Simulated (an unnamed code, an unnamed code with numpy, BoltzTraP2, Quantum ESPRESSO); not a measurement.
## CsH (invented, NiAs type): Seebeck coefficient, 300 K against p-type doping, fitted and tested on a withheld row

System: CsH (invented, NiAs type), 2 Cs and 2 H in the cell, space group P6_3/mmc. Cell as run: a = 4.280, b = 4.280, c = 7.678 Å, angles 90.0, 90.0, 120.0°, 4 atoms.

Method: DFT PBEsol, scalar-relativistic, plane waves, PseudoDojo norm-conserving pseudopotentials (Quantum ESPRESSO 7.5 and the unnamed code). Semilocal functionals usually give gaps that are too small, and light masses that are too light along with them. Spin–orbit coupling is left out, which can shift and split bands of the heavier elements. The structure was built on a prototype and is not known to exist; its stability against other structures was not tested.

Boltzmann transport in rigid bands with a constant relaxation time, without phonon drag. Mean of the diagonal.

Results; the value marked ? is withheld:

| p-type doping (cm⁻³) | Seebeck coefficient, 300 K (μV/K) |
| --- | --- |
| 1.000e17 | 735.7 |
| 1.000e18 | ? |
| 3.000e18 | 443.1 |
| 1.000e19 | 340.7 |
| 3.000e19 | 249.8 |
| 1.000e20 | 158.1 |
| 3.000e20 | 92.2 |
| 1.000e21 | 50.4 |

Q: Fit the rows given and predict the Seebeck coefficient, 300 K at p-type doping = 1.000e18 cm⁻³.

**Law.** For a non-degenerate semiconductor the Seebeck coefficient moves by (k/e) ln 10 = 198 μV/K for each decade of carriers, a straight line in log10 n. Only rows with |S| over 200 μV/K (a picked bound, near the onset of degeneracy) and past any maximum of |S| are used. In symbols, S = c0 + c1 log10 n, with Seebeck coefficient, 300 K in μV/K.

**Fit.** Least squares on 4 rows: the means are 18.4885 for log10 n and 442.325 for the value; the sums about the means are Sxx = 3.45453 and Sxy = -678.99. So c1 = Sxy/Sxx = -196.551 and c0 = 442.325 − c1 × 18.4885 = 4076.25.

| p-type doping (cm⁻³) | log10 n | computed | fit | computed − fit |
| --- | --- | --- | --- | --- |
| 1.000e17 | 17 | 735.7 | 734.88 | 0.82 |
| 3.000e18 | 18.477 | 443.1 | 444.58 | -1.48 |
| 1.000e19 | 19 | 340.7 | 341.78 | -1.08 |
| 3.000e19 | 19.477 | 249.8 | 248.03 | 1.77 |

The slope is -197 μV/K a decade, 99 % of the non-degenerate 198.

**Prediction.** At p-type doping = 1.000e18 cm⁻³, log10 n = 18, so the law predicts 538.33 μV/K. The computed value is 537.4 μV/K, 0.93 below the prediction (0.2 % of it). The row lies between fitted rows, so this is an interpolation. The miss is smaller than the rms residual of the fit, 1.34.

Measured cost of this study's runs, whether or not they are used above (unnamed code, PBEsol, CsH, 4 atoms, k-mesh 6×6×4, cutoff 979.6 eV), all on 4 threads of Arm Neoverse V2, shared host:

| run | dense mesh | runs | wall time |
| --- | --- | --- | --- |
| SCF | – | 2 | 1.7 to 2.1 s each |
| SCF, dense-mesh levels and bands, from a saved state | 18×18×8 | 1 | 15 s |
| SCF and states at listed k-points, from a saved state | – | 1 | 19 s |

[Hosts, paths, dates, database ids (printed as entryN), source tags and the programs' standing remarks are cut or masked in the printed files.]
